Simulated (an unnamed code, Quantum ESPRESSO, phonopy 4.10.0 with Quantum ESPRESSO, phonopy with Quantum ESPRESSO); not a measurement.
# Sr3Nb (Pm-3m): what a setting does to phonons from forces, part 2 of 2

Aim: how the phonons of Sr3Nb (Pm-3m) from displaced cells move with one setting.

Quantum ESPRESSO 7.5; DFT PBE, scalar-relativistic, plane waves, PseudoDojo norm-conserving pseudopotentials (first level; the others are named where they enter).

So far, highest optical zone-centre mode (no LO-TO term) (cm⁻¹): step 5 (from forces to phonons, k mesh 3×3×3) 119; step 7 (k-mesh 4×4×4) 118.

The structure was built from a prototype and need not be the compound's stable phase.

## Step 10: Force constants by phonopy, k mesh 6×6×6

phonons.py reads:

```python
import numpy as np
import phonopy

ph = phonopy.load('phonopy_disp.yaml', produce_fc=False, is_nac=False)
f = np.load('forces.npy')
ph.forces = f - f.mean(axis=1, keepdims=True)
ph.produce_force_constants()
ph.symmetrize_force_constants()
ph.run_qpoints([[0, 0, 0]])
print('THz', np.round(ph.qpoints.frequencies[0], 3))
ph.set_irreps([0, 0, 0], degeneracy_tolerance=0.05)
ph.show_irreps()
```

Launch:

```
> python phonons.py
```

Log:

```text
THz [-0.    -0.     0.     1.728  1.728  1.728  2.223  2.223  2.223  3.557
  3.557  3.557]

-------------------------------
  Irreducible representations
-------------------------------
q-point: [0. 0. 0.]
Point group: m-3m
Point group at q-point: m-3m

Original rotation matrices:

     1         2         3         4         5         6
 --------  --------  --------  --------  --------  --------
  1  0  0  -1  0  0   0 -1  0   0  1  0  -1  0  0   1  0  0
  0  1  0   0 -1  0   1  0  0  -1  0  0   0 -1  0   0  1  0
  0  0  1   0  0 -1   0  0  1   0  0 -1   0  0  1   0  0 -1

     7         8         9        10        11        12
 --------  --------  --------  --------  --------  --------
[...]
13        14        15        16        17        18
 --------  --------  --------  --------  --------  --------
[...]
37        38        39        40        41        42
[...]
43        44        45        46        47        48
[...]
Transformation matrix:

 1.000  0.000  0.000
 0.000  1.000  0.000
 0.000  0.000  1.000
[...]
C4^2       sgh       C2        sgd       C3        S6
[...]
C2        sgd       C3        S6        C4        S4
[...]
C3        S6        C2        sgd       C3        S6
[...]
C4        S4        C3        S6        C4        S4
[...]
C3        S6        C2        sgd       C3        S6
 --------  --------  --------  --------  --------  --------
[...]
C2        sgd       C3        S6        C4        S4
 --------  --------  --------  --------  --------  --------
[...]
0  0 -1   0  0  1   0  0 -1   0  0  1   0  0 -1   0  0  1
  0 -1  0   0  1  0  -1  0  0   1  0  0   0  1  0   0 -1  0

Character table:

  1 (  -0.000): T1u
    ( 3,   0.0) ( 3, 180.0) ( 1,   0.0) ( 1, 180.0) ( 1, 180.0) ( 1,   0.0)
    ( 1,   0.0) ( 1, 180.0) ( 1, 180.0) ( 1,   0.0) ( 1, 180.0) ( 1,   0.0)
    ( 1, 180.0) ( 1,   0.0) ( 1, 180.0) ( 1,   0.0) ( 0,   0.0) ( 0,   0.0)
[...]
4 (   1.728): T1u
[...]
7 (   2.223): T2u
[...]
10 (   3.557): T1u
[...]
( 0,   0.0) ( 0,   0.0) ( 1, 180.0) ( 1,   0.0) ( 0,   0.0) ( 0,   0.0)
    ( 1, 180.0) ( 1,   0.0) ( 0,   0.0) ( 0,   0.0) ( 1,   0.0) ( 1, 180.0)
```

The highest optical mode goes from 119.3 cm⁻¹ in the first run to 118.7 cm⁻¹ in the same cell.

## Step 11: The two compared: Quantum ESPRESSO PBE PseudoDojo 74, k 3x3x3 and Quantum ESPRESSO PBE PseudoDojo 74, k 6x6x6

Modes are paired by rank here, not by symmetry.

Worked out from the results:

- root-mean-square difference: 0.55 cm⁻¹
- largest difference: 0.61 cm⁻¹

Mode numbers are those of the first run; the acoustic modes at Γ are left out. Frequencies side by side, by row:

| q (reciprocal lattice) | mode | Quantum ESPRESSO PBE PseudoDojo 74, k 3x3x3 (cm⁻¹) | Quantum ESPRESSO PBE PseudoDojo 74, k 6x6x6 (cm⁻¹) |
| --- | --- | --- | --- |
| 0 0 0 | 4 | 57.13 | 57.63 |
| 0 0 0 | 5 | 57.13 | 57.63 |
| 0 0 0 | 6 | 57.13 | 57.63 |
| 0 0 0 | 7 | 73.63 | 74.16 |
| 0 0 0 | 8 | 73.63 | 74.16 |
| 0 0 0 | 9 | 73.63 | 74.16 |
| 0 0 0 | 10 | 119.3 | 118.7 |
| 0 0 0 | 11 | 119.3 | 118.7 |
| 0 0 0 | 12 | 119.3 | 118.7 |

The largest difference on the solved modes is 0.61 cm⁻¹, 0.51 % of the first level's highest frequency.

## Step 12: Displaced cells, k mesh 8×8×8

No relaxation ended before, so this is the starting cell.

forces.py reads:

```python
import os
import numpy as np
from ase.io import read, write
from ase.calculators.espresso import Espresso, EspressoProfile
from glob import glob

def calculator(label):
    return Espresso(profile=EspressoProfile(command='mpirun -n 4 pw.x -nk 4', pseudo_dir=os.path.abspath('pseudo')), directory=label,
                    pseudopotentials={'Nb': 'Nb.upf', 'Sr': 'Sr.upf'}, kpts=(8, 8, 8),
                    input_data=dict(ecutwfc=74.0, ecutrho=296.0, occupations='smearing', smearing='fd', degauss=0.00735, conv_thr=1e-10,
                                    mixing_beta=0.7, electron_maxstep=200, tprnfor=True, tstress=False))

forces = []
for name in sorted(glob('POSCAR-*')):
    atoms = read(name, format='vasp')
    atoms.calc = calculator(name.replace('POSCAR', 'disp'))
    forces.append(atoms.get_forces())
    print(name, 'energy', round(atoms.get_potential_energy(), 6), 'eV  largest force', round(float(abs(forces[-1]).max()), 5), 'eV/A', flush=True)
np.save('forces.npy', np.array(forces))
```

POSCAR reads:

```
Nb Sr
 1.0000000000000000
     5.6006801900000003    0.0000000000000000    0.0000000000000000
     0.0000000000000000    5.6006801900000003    0.0000000000000000
     0.0000000000000000    0.0000000000000000    5.6006801900000003
 Nb  Sr 
   1   3
Direct
  0.0000000000000000  0.0000000000000000  0.0000000000000000
  0.0000000000000000  0.5000000000000000  0.5000000000000000
  0.5000000000000000  0.0000000000000000  0.5000000000000000
  0.5000000000000000  0.5000000000000000  0.0000000000000000
```

displace.py reads:

```python
import phonopy
from phonopy.interface.calculator import read_crystal_structure, write_supercells_with_displacements

cell, info = read_crystal_structure('POSCAR', interface_mode='vasp')
ph = phonopy.Phonopy(cell, supercell_matrix=[1, 1, 1], primitive_matrix='P')
ph.generate_displacements(distance=0.02)
write_supercells_with_displacements('vasp', ph.supercell, ph.supercells_with_displacements)
ph.save('phonopy_disp.yaml')
print(len(ph.supercells_with_displacements), 'displaced supercells of', len(ph.supercell), 'atoms')
```

Launch:

```
> python displace.py
> python forces.py
```

Log:

```text
POSCAR-001 energy -4485.896863 eV  largest force 0.01806 eV/A
POSCAR-002 energy -4485.896551 eV  largest force 0.04713 eV/A
```

The largest force components lie between 0.018 and 0.047 eV/Å.

## Step 13: Force constants by phonopy, k mesh 8×8×8

phonons.py is that of step 10.

Launch:

```
> python phonons.py
```

Log:

```text
THz [-0.    -0.     0.     1.719  1.719  1.719  2.22   2.22   2.22   3.557
  3.557  3.557]

-------------------------------
  Irreducible representations
-------------------------------
q-point: [0. 0. 0.]
Point group: m-3m
Point group at q-point: m-3m

Original rotation matrices:

     1         2         3         4         5         6
 --------  --------  --------  --------  --------  --------
  1  0  0  -1  0  0   0 -1  0   0  1  0  -1  0  0   1  0  0
  0  1  0   0 -1  0   1  0  0  -1  0  0   0 -1  0   0  1  0
  0  0  1   0  0 -1   0  0  1   0  0 -1   0  0  1   0  0 -1

     7         8         9        10        11        12
 --------  --------  --------  --------  --------  --------
[...]
13        14        15        16        17        18
 --------  --------  --------  --------  --------  --------
[...]
37        38        39        40        41        42
[...]
43        44        45        46        47        48
[...]
Transformation matrix:

 1.000  0.000  0.000
 0.000  1.000  0.000
 0.000  0.000  1.000
[...]
C4^2       sgh       C2        sgd       C3        S6
[...]
C2        sgd       C3        S6        C4        S4
[...]
C3        S6        C2        sgd       C3        S6
[...]
C4        S4        C3        S6        C4        S4
[...]
C3        S6        C2        sgd       C3        S6
 --------  --------  --------  --------  --------  --------
[...]
C2        sgd       C3        S6        C4        S4
 --------  --------  --------  --------  --------  --------
[...]
0  0 -1   0  0  1   0  0 -1   0  0  1   0  0 -1   0  0  1
  0 -1  0   0  1  0  -1  0  0   1  0  0   0  1  0   0 -1  0

Character table:

  1 (  -0.000): T1u
    ( 3,   0.0) ( 3, 180.0) ( 1,   0.0) ( 1, 180.0) ( 1, 180.0) ( 1,   0.0)
    ( 1,   0.0) ( 1, 180.0) ( 1, 180.0) ( 1,   0.0) ( 1, 180.0) ( 1,   0.0)
    ( 1, 180.0) ( 1,   0.0) ( 1, 180.0) ( 1,   0.0) ( 0,   0.0) ( 0,   0.0)
[...]
4 (   1.719): T1u
[...]
7 (   2.220): T2u
[...]
10 (   3.557): T1u
[...]
( 0,   0.0) ( 0,   0.0) ( 1, 180.0) ( 1,   0.0) ( 0,   0.0) ( 0,   0.0)
    ( 1, 180.0) ( 1,   0.0) ( 0,   0.0) ( 0,   0.0) ( 1,   0.0) ( 1, 180.0)
```

The highest optical mode goes from 119.3 cm⁻¹ in the first run to 118.7 cm⁻¹ in the same cell.

## Step 14: The two compared: Quantum ESPRESSO PBE PseudoDojo 74, k 3x3x3 and Quantum ESPRESSO PBE PseudoDojo 74, k 8x8x8

Modes are paired by rank here, not by symmetry.

Numbers from this step:

```
root-mean-square difference : 0.45 cm⁻¹
largest difference          : 0.62 cm⁻¹
```

Mode numbers are those of the first run; the acoustic modes at Γ are left out. Frequencies side by side, by row:

```
q (reciprocal lattice)  mode  Quantum ESPRESSO PBE PseudoDojo 74, k 3x3x3 (cm⁻¹)  Quantum ESPRESSO PBE PseudoDojo 74, k 8x8x8 (cm⁻¹)
                 0 0 0     4                                               57.13                                               57.35
                 0 0 0     5                                               57.13                                               57.35
                 0 0 0     6                                               57.13                                               57.35
                 0 0 0     7                                               73.63                                               74.04
                 0 0 0     8                                               73.63                                               74.04
                 0 0 0     9                                               73.63                                               74.04
                 0 0 0    10                                               119.3                                               118.7
                 0 0 0    11                                               119.3                                               118.7
                 0 0 0    12                                               119.3                                               118.7
```

The largest difference on the solved modes is 0.62 cm⁻¹, 0.52 % of the first level's highest frequency.

## Step 15: All levels side by side

Results are set side by side.

Optical modes at the zone centre, no LO-TO term. Levels:

```csv
level,volume (Å³/atom),highest (cm⁻¹),median (cm⁻¹),lowest optical (cm⁻¹),imaginary modes
"Quantum ESPRESSO PBE PseudoDojo 74, k 3x3x3",43.92,119.3,73.6,57.1,0
"Quantum ESPRESSO PBE PseudoDojo 74, k 4x4x4",43.92,118.4,74.5,58.7,0
"Quantum ESPRESSO PBE PseudoDojo 74, k 6x6x6",43.92,118.7,74.2,57.6,0
"Quantum ESPRESSO PBE PseudoDojo 74, k 8x8x8",43.92,118.7,74,57.4,0
```

The highest mode spans 118.4 to 119.3 cm⁻¹ over the rows.

## Step 16: Summary of results

| Quantity | Value |
| --- | --- |
| highest and lowest optical mode, Quantum ESPRESSO PBE PseudoDojo 74, k 3x3x3 | 119 and 57 cm⁻¹ |
| highest and lowest optical mode, Quantum ESPRESSO PBE PseudoDojo 74, k 4x4x4 | 118 and 59 cm⁻¹ |
| highest and lowest optical mode, Quantum ESPRESSO PBE PseudoDojo 74, k 6x6x6 | 119 and 58 cm⁻¹ |
| highest and lowest optical mode, Quantum ESPRESSO PBE PseudoDojo 74, k 8x8x8 | 119 and 57 cm⁻¹ |
| highest optical zone-centre mode (no LO-TO term) (first level) | 119.3 cm⁻¹ |

**Reading.** Of the settings tried, k 6x6x6 and k 8x8x8 hold all modes within 1 cm⁻¹ of the first run, whose highest mode lies at 119 cm⁻¹. With Quantum ESPRESSO PBE the optical modes of Sr3Nb at the zone centre run from 57 to 119 cm⁻¹, so it is stable at Γ. No row of the table has an imaginary mode at the zone centre; other wavevectors were not solved. Against the first run, k 6x6x6 comes nearest (0.6 cm⁻¹ at most) and k 4x4x4 is farthest (1.5 cm⁻¹). The first run is the reference of this series, not a converged limit; all members share the starting cell, since no relaxation ended. These are harmonic frequencies in the cell as listed, which was not relaxed: anharmonic shifts and linewidths are left out, and soft modes can hang on that cell. In a metal the frequencies hang on the k mesh and the smearing, most of all near Kohn anomalies. The runs are without spin polarisation, although the cell has an odd electron count or an open d or f shell, so a magnetic state was not tested. The structure is a hypothetical one, built on a prototype.

[Host names and launcher messages were left out of these logs when they were recorded.]

[Logs are printed without paths, hosts, clocks, repeated set-up lines and the standing remarks that a program may print on its own settings, such as how far it seeks lower states.]

[Hosts, paths, dates, database ids (printed as entryN), source tags and the programs' standing remarks are cut or masked in the printed files.]
